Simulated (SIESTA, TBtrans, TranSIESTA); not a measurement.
# Transport through carbon nanotube (3, 3); a Ca atom over a ring, part 3 of 4

A study of how the conductance of carbon nanotube (3, 3); a Ca atom over a ring changes with the level of theory. The current runs along the third cell vector; the first and last atoms are layers of the leads.

SIESTA 5.4.2, TranSIESTA 5.4.2 and TBtrans 5.4.2; PBE, numerical atomic orbitals (DZP), PseudoDojo norm-conserving files converted to PSML; other levels are named step by step (the session's first sound run).

So far, conductance (G₀): step 4 (T(E) at 0 V, case PBE, DZP) 1.88; step 6 (case basis SZP) 1.53.

### Step 7. Self-consistent junction, 0 V

This step: PBE, numerical atomic orbitals (SZ), PseudoDojo norm-conserving files converted to PSML; open system by non-equilibrium Green functions (TranSIESTA 5.4.2).

Changed here: basis SZ. A smaller basis is cheaper as a rule and a larger one more complete; the conductance shows what that is worth. The electrode was run again at this level first.

DEV.fdf reads:

```
SystemLabel DEV
NumberOfAtoms 121
NumberOfSpecies 2
%block ChemicalSpeciesLabel
  1 6 C
  2 20 Ca
%endblock ChemicalSpeciesLabel
LatticeConstant 1.0 Ang
%block LatticeVectors
  12.068000 0.000000 0.000000
  0.000000 12.068000 0.000000
  0.000000 0.000000 24.595121
%endblock LatticeVectors
AtomicCoordinatesFormat Ang
%block AtomicCoordinatesAndAtomicSpecies
  4.122665 6.729669 0.614878 1
  5.017000 7.795496 0.614878 1
  5.017000 4.272504 0.614878 1
  6.387201 4.030901 0.614878 1
  7.592135 7.341430 0.614878 1
  8.068000 6.034000 0.614878 1
  4.000000 6.034000 1.844634 1
  4.475866 4.726570 1.844634 1
  5.680800 8.037099 1.844634 1
  7.051000 7.795496 1.844634 1
  7.051000 4.272504 1.844634 1
  7.945335 5.338331 1.844634 1
  4.122665 6.729669 3.074390 1
  5.017000 7.795496 3.074390 1
  5.017000 4.272504 3.074390 1
  6.387201 4.030901 3.074390 1
  7.592135 7.341430 3.074390 1
  8.068000 6.034000 3.074390 1
  4.000000 6.034000 4.304146 1
  4.475866 4.726570 4.304146 1
  5.680800 8.037099 4.304146 1
  7.051000 7.795496 4.304146 1
  7.051000 4.272504 4.304146 1
  7.945335 5.338331 4.304146 1
  4.122665 6.729669 5.533902 1
  5.017000 7.795496 5.533902 1
  5.017000 4.272504 5.533902 1
  6.387201 4.030901 5.533902 1
  7.592135 7.341430 5.533902 1
  8.068000 6.034000 5.533902 1
[... 85 atom lines left out ...]
  4.000000 6.034000 23.980243 1
  4.475866 4.726570 23.980243 1
  5.680800 8.037099 23.980243 1
  7.051000 7.795496 23.980243 1
  7.051000 4.272504 23.980243 1
  7.945335 5.338331 23.980243 1
%endblock AtomicCoordinatesAndAtomicSpecies
%block DM.InitSpin
  52 0.50
  66 0.50
  70 0.50
%endblock DM.InitSpin
XC.Functional GGA
XC.Authors PBE
PAO.BasisSize SZ
PAO.EnergyShift 0.01 Ry
PAO.SplitNorm 0.15
Mesh.Cutoff 300 Ry
ElectronicTemperature 300 K
Spin polarized
MaxSCFIterations 200
SCF.MustConverge true
SCF.DM.Tolerance 0.002
SCF.H.Tolerance 0.03 eV
TS.SCF.DM.Tolerance 0.0001
TS.SCF.H.Tolerance 2.205e-04 Ry
SCF.Mixer.Method Pulay
SCF.Mixer.Weight 0.05
SCF.Mixer.History 10
WriteMullikenPop 1
%block kgrid.MonkhorstPack
  1 0 0 0.0
  0 1 0 0.0
  0 0 4 0.0
%endblock kgrid.MonkhorstPack
%block TS.Elecs
  Left
  Right
%endblock TS.Elecs
%block TS.Elec.Left
  HS ELEC.TSHS
  DM-init bulk
  chemical-potential Left
  semi-inf-direction -A3
  electrode-position 1
  bulk true
  Eta 0.0001 eV
  Out-of-core true
  tbt.Out-of-core false
%endblock TS.Elec.Left
%block TS.Elec.Right
  HS ELEC.TSHS
  DM-init bulk
  chemical-potential Right
  semi-inf-direction +A3
  electrode-position end -1
  bulk true
  Eta 0.0001 eV
  Out-of-core true
  tbt.Out-of-core false
%endblock TS.Elec.Right
%block TS.ChemPots
  Left
  Right
%endblock TS.ChemPots
%block TS.ChemPot.Left
  mu V/2
  contour.eq
    begin
      C-Left
      T-Left
    end
%endblock TS.ChemPot.Left
%block TS.Contour.C-Left
  part circle
  from -70.0 eV + V/2 to -10 kT + V/2
  points 40
  method g-legendre
%endblock TS.Contour.C-Left
%block TS.Contour.T-Left
  part tail
  from prev to inf
  points 10
  method g-fermi
%endblock TS.Contour.T-Left
%block TS.ChemPot.Right
  mu -V/2
  contour.eq
    begin
      C-Right
      T-Right
    end
%endblock TS.ChemPot.Right
%block TS.Contour.C-Right
  part circle
  from -70.0 eV - V/2 to -10 kT - V/2
  points 40
  method g-legendre
%endblock TS.Contour.C-Right
%block TS.Contour.T-Right
  part tail
  from prev to inf
  points 10
  method g-fermi
%endblock TS.Contour.T-Right
TS.Elecs.Neglect.Principal true
TS.Contours.Eq.Pole 2.5 eV
%block TS.Contours.nEq
  neq
%endblock TS.Contours.nEq
%block TS.Contour.nEq.neq
  part line
  from -|V|/2 - 5 kT to |V|/2 + 5 kT
  delta 0.02 eV
  method mid-rule
%endblock TS.Contour.nEq.neq
SaveElectrostaticPotential true
DM.UseSaveDM true
SolutionMethod transiesta
TS.Voltage 0 eV
TS.SCF.dQ.Converge false
TS.Contours.nEq.Eta 0.005 eV
```

The run is started by

```
$ OMP_NUM_THREADS=1 mpirun -n 8 siesta DEV.fdf > sz.scf0.out
```

The program printed:

```text
[the stored log is cut in its middle, and the cycles with open boundaries fall in the cut; a charge line ahead of the cut is that of the start]
[set-up: chosen lines alone; mixer, timer, moment and ruler lines and repeats of a warning are left out throughout]
                           *  WELCOME TO SIESTA  *
reinit: Reading from file DEV.fdf
reinit: System Label: DEV
Semicore shell(s) with  8 electrons included in the valence for Ca
# WARNING: This information might be incomplete!
siesta: System type = slab
initatomlists: Number of atoms, orbitals, and projectors:    121   485   978
redata: Spin configuration                          = collinear
redata: Mesh Cutoff                                 =   300.0000 Ry
redata: Max. number of SCF Iter                     =      200
Total number of electrons:   490.000000
siesta: k-grid: Number of k-points = 3
ts: Voltage                                         =    0.0000 Volts
ts: Electronic temperature                          =  300.000000 K
ts: Solution method                                 =    BTD
ts:           >> Electrodes <<
ts: >> Left
ts:   Semi-infinite direction for electrode         = negative wrt. E3
ts:   Chemical shift                                =    0.000000 eV
ts:   Electronic temperature                        =  300.000000 K
ts:   Bulk H, S in electrode region                 =    T
ts: >> Right
ts:   Semi-infinite direction for electrode         = positive wrt. E3
ts:   Chemical shift                                =    0.000000 eV
ts:   Electronic temperature                        =  300.000000 K
ts:   Bulk H, S in electrode region                 =    T
ts:            >> Residual contour <<
ts:    Number of poles                              =   16
ts:          >> Equilibrium contour <<
 Left principal cell is perfect!
 Right principal cell is perfect!
Attempting to read DM, EDM from TSDE file... Failed...
Attempting to read DM from file... Failed...
transiesta: Initialization run using siesta
InitMesh: MESH = 128 x 128 x 270 = 4423680
InitMesh: Mesh cutoff (required, used) =   300.000   310.922 Ry
[...]
iscf     Eharris(eV)        E_KS(eV)     FreeEng(eV)     dDmax    Ef(eV) dHmax(eV)
   scf:    1   -20078.125003   -20437.445450   -20437.474842  0.990248 -4.738682 11.875271
   scf:    2   -20439.392733   -20438.604901   -20438.632654  0.021567 -4.896003  9.285955
   scf:    3   -20439.003948   -20439.091721   -20439.115927  0.035422 -5.183098  5.537574
   scf:    4   -20439.607229   -20439.533248   -20439.559955  0.013952 -5.719962  3.771062
   scf:    5   -20438.111092   -20439.141245   -20439.164233  0.033642 -6.284563  2.972649
   scf:    6   -20438.196409   -20439.383193   -20439.412834  0.068338 -6.217272  2.516747
   scf:    7   -20439.760016   -20439.681977   -20439.708518  0.024076 -6.276699  0.572029
   scf:    8   -20439.693343   -20439.689174   -20439.715131  0.002556 -6.294005  0.475463
   scf:    9   -20439.703968   -20439.702976   -20439.727415  0.008950 -6.325675  0.131700
   scf:   10   -20439.705191   -20439.704548   -20439.729481  0.002108 -6.327927  0.097061
   scf:   11   -20439.704870   -20439.705009   -20439.729811  0.001176 -6.336542  0.155898
   scf:   12   -20439.704429   -20439.704860   -20439.729700  0.001405 -6.340705  0.182397
   scf:   13   -20439.706714   -20439.706042   -20439.731058  0.001294 -6.340748  0.090439
   scf:   14   -20439.705929   -20439.706004   -20439.730978  0.000622 -6.340584  0.091440
   scf:   15   -20439.706379   -20439.706201   -20439.731226  0.000700 -6.340567  0.062070
   scf:   16   -20439.706303   -20439.706332   -20439.731477  0.000886 -6.339906  0.008315
SCF Convergence by DM+H criterion
max |DM_out - DM_in|         :     0.0008860792
max |H_out - H_in|      (eV) :     0.0083152939
SCF cycle converged after 16 iterations
[...]
*  WELCOME TO TRANSIESTA  *
[...]
transiesta: Initializing bulk DM in electrodes.
[...]
transiesta: Charge distribution, target =    490.00000
Total charge                  [Q]  :    244.81374    244.81267    489.62641
Device                        [D]  :     99.41578     99.41436
Left                          [E1] :    70.58003     70.58003
Left                 / device [C1] :     1.40181      1.40205
Right                         [E2] :    70.58003     70.58003
[...]
[... cut ...]
[...]
WARNING: BASIS_ENTHALPY and BASIS_HARRIS_ENTHALPY files are deprecated. They will be removed in future releases.
[...]
dhscf: Vacuum level (max, mean) =    0.499480   -0.034059 eV
[...]
Job completed
Job completed
```

It took 48 s on 8 MPI ranks of Arm Neoverse V2, shared host; peak memory 2.3 GiB.

The run finished with changed settings (basis = "SZ"); it serves as a test.

The cycle met its tolerances with 0.33 electrons missing, so this case is not a sound solution and its transmission is not used. The charge balance is the check that shows it.

The two runs compared:

```
                            quantity  this run  sound run  difference
                            orbitals       485       1569       -1084
excess charge of the open region (e)    -0.328    -0.0454      -0.283
```

One result that differs is the excess charge of the open region, -0.328 e against -0.0454 e.

### Step 8. T(E) at 0 V

This step: PBE, numerical atomic orbitals (SZ), PseudoDojo norm-conserving files converted to PSML; open system by non-equilibrium Green functions (TBtrans 5.4.2).

TBT.fdf reads:

```
TS.Voltage 0 eV
%block TBT.k
  1 0 0 0.0
  0 1 0 0.0
  0 0 1 0.0
%endblock TBT.k
%block TBT.Contour.line
  from -2.0125 eV to 2.0125 eV
  delta 0.025 eV
  method mid-rule
%endblock TBT.Contour.line
TBT.T.Bulk true
TBT.DOS.Gf true
TBT.T.Eig 3
TBT.Elecs.Eta 0.0001 eV
TBT.DOS.A true
TBT.Current.Orb true
%include DEV.fdf
```

The run is started by

```
$ OMP_NUM_THREADS=1 mpirun -n 8 tbtrans TBT.fdf > sz.tbt0.out
```

The program printed:

```text
[set-up: chosen lines alone; mixer, timer, moment and ruler lines and repeats of a warning are left out throughout]
                           *  WELCOME TO TBtrans  *
reinit: Reading from file TBT.fdf
reinit: System Label: DEV
tbt: Number of transport k-points = 1
tbt: Electronic temperature (reference)             =  300.0000 K
tbt: No applied bias
tbt:           >> Electrodes <<
tbt: >> Left
tbt:   Chemical shift                               =    0.000000 eV
tbt:   Electronic temperature                       =  300.000000 K
tbt:   Electrode self-energy imaginary Eta          =  0.1000E-03 eV
tbt: >> Right
tbt:   Chemical shift                               =    0.000000 eV
tbt:   Electronic temperature                       =  300.000000 K
tbt:   Electrode self-energy imaginary Eta          =  0.1000E-03 eV
ts:              >> TBtrans contour <<
 Left principal cell is perfect!
 Right principal cell is perfect!
Region (49): [A]-device
  [ 37 -- 85 ]
  [ 1 -- 36 ]
  [ 37 -- 61 ]
  [ 86 -- 121 ]
  [ 62 -- 85 ]
Region (3): [TRI] device region
tbt: [memory] sum of electrode and sparse: 4.165 MB
tbt: Estimated file size of DEV.TBT_UP.nc: 17.544 MB
[...]
Currents (ensure entire Fermi function window):
Left -> Right, V [V] / I [A]:  0.00000     V /  0.00000     A
Left -> Right, V [V] / P [W]:  0.00000     V /  0.00000     W
[...]
tbt: Estimated file size of DEV.TBT_DN.nc: 17.544 MB
[...]
Currents (ensure entire Fermi function window):
Left -> Right, V [V] / I [A]:  0.00000     V /  0.00000     A
Left -> Right, V [V] / P [W]:  0.00000     V /  0.00000     W
```

The job ended after 15 s (8 MPI ranks; peak memory 0.39 GiB).

The run finished with changed settings (basis = "SZ"); it serves as a test.

The cycle met its tolerances with 0.33 electrons missing, so this case is not a sound solution and its transmission is not used. The charge balance is the check that shows it.

The two runs compared:

```
                 quantity  this run  sound run  difference
  transmission of spin up    1.7972     1.8594     -0.0622
transmission of spin down    1.7967     1.9371      -0.140
   open channels, spin up    1.9976     1.9993    -0.00167
 open channels, spin down    1.9976     1.9993    -0.00167
         conductance (G₀)    1.7899     1.8760     -0.0861
       thermopower (μV/K)    3.5979    -1.8346        5.43
```

The thermopower changes sign: 3.60 μV/K against -1.83 μV/K.

### Step 9. Self-consistent junction, 0 V, case energy shift 0.02 Ry

This step: PBE, numerical atomic orbitals (DZP), PseudoDojo norm-conserving files converted to PSML; open system by non-equilibrium Green functions (TranSIESTA 5.4.2).

Changed here: energy shift 0.02 Ry. The energy shift sets how far the orbitals reach: a smaller one gives longer tails, which matter for tunnelling. The electrode was run again at this level first.

Changes to DEV.fdf since step 7:

```diff
@@ -60,4 +60,4 @@
 XC.Authors PBE
-PAO.BasisSize SZ
-PAO.EnergyShift 0.01 Ry
+PAO.BasisSize DZP
+PAO.EnergyShift 0.02 Ry
 PAO.SplitNorm 0.15
@@ -93,3 +93,3 @@
   Eta 0.0001 eV
-  Out-of-core true
+  Out-of-core false
   tbt.Out-of-core false
@@ -104,3 +104,3 @@
   Eta 0.0001 eV
-  Out-of-core true
+  Out-of-core false
   tbt.Out-of-core false
```

The run is started by

```
$ OMP_NUM_THREADS=1 mpirun -n 8 siesta DEV.fdf > short.scf0.out
```

The program printed:

```text
[...]
initatomlists: Number of atoms, orbitals, and projectors:    121  1569   978
siesta: k-grid: Number of k-points = 3
ts: Voltage                                         =    0.0000 Volts
Attempting to read DM, EDM from TSDE file... Failed...
Attempting to read DM from file... Failed...
InitMesh: MESH = 128 x 128 x 270 = 4423680
[...]
iscf     Eharris(eV)        E_KS(eV)     FreeEng(eV)     dDmax    Ef(eV) dHmax(eV)
[...]
ts-scf:   20   -28325.402050   -28325.399208   -28325.399208  0.000791 -2.933267  0.017568
ts-q:   195.687   137.740     6.270   137.740     6.264 -0.394E-01  0.915E+00
ts-scf:   21   -28325.410590   -28325.404814   -28325.404814  0.000135 -2.933267  0.016261
ts-q:   195.686   137.740     6.269   137.740     6.264 -0.409E-01  0.915E+00
ts-scf:   22   -28325.389607   -28325.397303   -28325.397303  0.000468 -2.933267  0.009841
ts-q:   195.686   137.740     6.270   137.740     6.264 -0.406E-01  0.914E+00
ts-scf:   23   -28325.399948   -28325.398605   -28325.398605  0
[...]
dhscf: Vacuum level (max, mean) =   -0.147312   -0.245265 eV
Job completed
```

Elapsed: 40 min, on 8 MPI ranks; peak memory 3.2 GiB.

Mulliken moment by element, in μB:

```
element  atoms   mean  spread (r.m.s.)   least  largest
      C    120  0.001            0.003  -0.004    0.016
     Ca      1  0.818            0.000   0.818    0.818
```

The atoms farthest from the mean of their element:

```
atom        x, y, z (Å)  Mulliken moment (μB)
 C54  7.59, 7.34, 10.45                 0.016
 C48   7.95, 5.34, 9.22                 0.012
 C61  7.95, 5.34, 11.68                 0.012
 C51  5.02, 7.80, 10.45                 0.010
 C66  7.59, 7.34, 12.91                 0.010
 C41   7.59, 7.34, 7.99                 0.009
 C43   4.00, 6.03, 9.22                 0.008
 C56  4.00, 6.03, 11.68                 0.008
```

The open region is not held to a fixed charge; it ends 0.040 electron under neutrality, which can shift levels. The largest force on an atom between the electrode layers and over 3 Å from them is 6.6 eV/Å, so this geometry lies far from its minimum at this level.

### Step 10. Transmission at zero bias, case energy shift 0.02 Ry

This step: PBE, numerical atomic orbitals (DZP), PseudoDojo norm-conserving files converted to PSML; open system by non-equilibrium Green functions (TBtrans 5.4.2).

TBT.fdf is that of step 8.

The run is started by

```
$ OMP_NUM_THREADS=1 mpirun -n 8 tbtrans TBT.fdf > short.tbt0.out
```

The program printed:

```text
[set-up: chosen lines alone; mixer, timer, moment and ruler lines and repeats of a warning are left out throughout]
                           *  WELCOME TO TBtrans  *
reinit: Reading from file TBT.fdf
reinit: System Label: DEV
tbt: Number of transport k-points = 1
tbt: Electronic temperature (reference)             =  300.0000 K
tbt: No applied bias
tbt:           >> Electrodes <<
tbt: >> Left
tbt:   Chemical shift                               =    0.000000 eV
tbt:   Electronic temperature                       =  300.000000 K
[...]
Right principal cell is perfect!
Region (49): [A]-device
  [ 37 -- 85 ]
  [ 1 -- 36 ]
  [ 37 -- 61 ]
  [ 86 -- 121 ]
  [ 62 -- 85 ]
Region (3): [TRI] device region
tbt: [memory] sum of electrode and sparse: 37.898 MB
tbt: Estimated file size of DEV.TBT_UP.nc: 154.122 MB
[...]
Currents (ensure entire Fermi function window):
Left -> Right, V [V] / I [A]:  0.00000     V /  0.00000     A
Left -> Right, V [V] / P [W]:  0.00000     V /  0.00000     W
[...]
tbt: Estimated file size of DEV.TBT_DN.nc: 154.122 MB
[...]
Currents (ensure entire Fermi function window):
Left -> Right, V [V] / I [A]:  0.00000     V /  0.00000     A
Left -> Right, V [V] / P [W]:  0.00000     V /  0.00000     W
```

It took 8.2 min on 8 MPI ranks; peak memory 1.2 GiB.

Each spin. Transmission against energy, zero at the Fermi level:

```
energy (eV)     up   down
     -2.000  1.000  1.000
     -1.900  1.000  1.000
     -1.800  0.999  0.999
     -1.700  0.999  0.999
     -1.600  0.999  0.999
     -1.500  0.999  0.999
     -1.400  0.999  0.999
     -1.300  0.999  0.999
     -1.200   1.19   1.19
     -1.100   1.73   1.73
     -1.000   1.88   1.88
     -0.900   1.94   1.94
     -0.800   1.97   1.97
     -0.700   1.98   1.98
     -0.600   1.99   1.99
     -0.500   2.00   2.00
     -0.400   1.99   2.00
     -0.300   1.93   2.00
     -0.200   1.07   1.99
     -0.100   1.87   1.98
     -0.025   1.91   1.96
      0.000   1.91   1.95
      0.100   1.87   1.88
      0.200   1.72   1.72
      0.300   1.25   1.21
      0.400   1.15  0.870
      0.500   1.67  0.950
      0.600   1.85  0.884
      0.625   1.86   1.01
      0.700   1.84   1.06
      0.800   4.00   3.48
      0.900   4.75   4.27
      0.975   4.91   4.50
      1.000   4.89   4.54
      1.100   4.32   4.56
      1.200   4.39   4.33
      1.300   4.47   4.51
      1.400   4.54   4.54
      1.500   4.59   4.59
      1.600   4.64   4.63
      1.700   4.68   4.67
      1.800   4.71   4.71
      1.900   4.74   4.74
      2.000   4.76   4.77
```

The conductance is 1.92 G0, 2.5 % over that of the case PBE, DZP. The largest eigenchannels at the Fermi level pass 0.99, 0.96, 0.95 and 0.95.

### Step 11. The junction at zero bias, case periodic cell

This step: PBE, numerical atomic orbitals (DZP), PseudoDojo norm-conserving files converted to PSML; periodic run of the junction (SIESTA 5.4.2).

Changed here: periodic cell. A periodic run needs no contour and no self-energies in its cycle; at zero bias it agrees with the open one where the leads screen well.

Changes to DEV.fdf since step 9:

```diff
@@ -61,3 +61,3 @@
 PAO.BasisSize DZP
-PAO.EnergyShift 0.02 Ry
+PAO.EnergyShift 0.01 Ry
 PAO.SplitNorm 0.15
@@ -68,6 +68,4 @@
 SCF.MustConverge true
-SCF.DM.Tolerance 0.002
-SCF.H.Tolerance 0.03 eV
-TS.SCF.DM.Tolerance 0.0001
-TS.SCF.H.Tolerance 2.205e-04 Ry
+SCF.DM.Tolerance 0.0001
+SCF.H.Tolerance 0.001 eV
 SCF.Mixer.Method Pulay
@@ -164,5 +162,3 @@
 DM.UseSaveDM true
-SolutionMethod transiesta
-TS.Voltage 0 eV
-TS.SCF.dQ.Converge false
-TS.Contours.nEq.Eta 0.005 eV
+SolutionMethod diagon
+TS.HS.Save true
```

The run is started by

```
$ OMP_NUM_THREADS=1 mpirun -n 8 siesta DEV.fdf > periodic.scf0.out
```

The program printed:

```text
[...]
initatomlists: Number of atoms, orbitals, and projectors:    121  1569   978
siesta: k-grid: Number of k-points = 3
Attempting to read DM from file... Failed...
InitMesh: MESH = 128 x 128 x 270 = 4423680
[...]
iscf     Eharris(eV)        E_KS(eV)     FreeEng(eV)     dDmax    Ef(eV) dHmax(eV)
[...]
scf:   54   -20616.491695   -20616.491691   -20616.534634  0.000808 -3.470393  0.000824
   scf:   55   -20616.491689   -20616.491690   -20616.534634  0.000357 -3.470418  0.000479
   scf:   56   -20616.491690   -20616.491690   -20616.534635  0.000641 -3.470465  0.000662
   scf:   57   -20616.491692   -20616.491691   -20616.534635  0.000049 -3.470448  0.000646
[...]
SCF Convergence by DM+H criterion
max |DM_out - DM_in|         :     0.0000490524
max |H_out - H_in|      (eV) :     0.0006457678
SCF cycle converged after 57 iterations
dhscf: Vacuum level (max, mean) =   -0.103471   -0.250366 eV
Job completed
```

It took 18 min on 8 MPI ranks; peak memory 3.1 GiB.

Mulliken moment by element, in μB:

```
element  atoms    mean  spread (r.m.s.)    least  largest
      C    120  0.0000           0.0003  -0.0010   0.0010
     Ca      1  0.0020           0.0000   0.0020   0.0020
```

The atoms farthest from the mean of their element:

```
atom        x, y, z (Å)  Mulliken moment (μB)
 C36   7.95, 5.34, 6.76                0.0010
 C98  4.12, 6.73, 20.29                0.0010
 C94  5.68, 8.04, 19.06                0.0010
 C73  7.95, 5.34, 14.14                0.0010
 C38   5.02, 7.80, 7.99               -0.0010
  C6   8.07, 6.03, 0.61               -0.0010
 C27   5.02, 4.27, 5.53               -0.0010
 C10   7.05, 7.80, 1.84               -0.0010
```

The largest force on an atom between the electrode layers is 6.8 eV/Å, so this geometry lies far from its minimum at this level.

(Continued in part 4 of 4.)

[Logs are printed without paths, hosts, clocks, repeated set-up lines and the standing remarks that a program may print on its own settings, such as how far it seeks lower states.]

[Hosts, paths, dates, database ids (printed as entryN), source tags and the programs' standing remarks are cut or masked in the printed files.]

[The hand estimate by Mott's formula is printed only where it lies within 25 % of the full integral.]
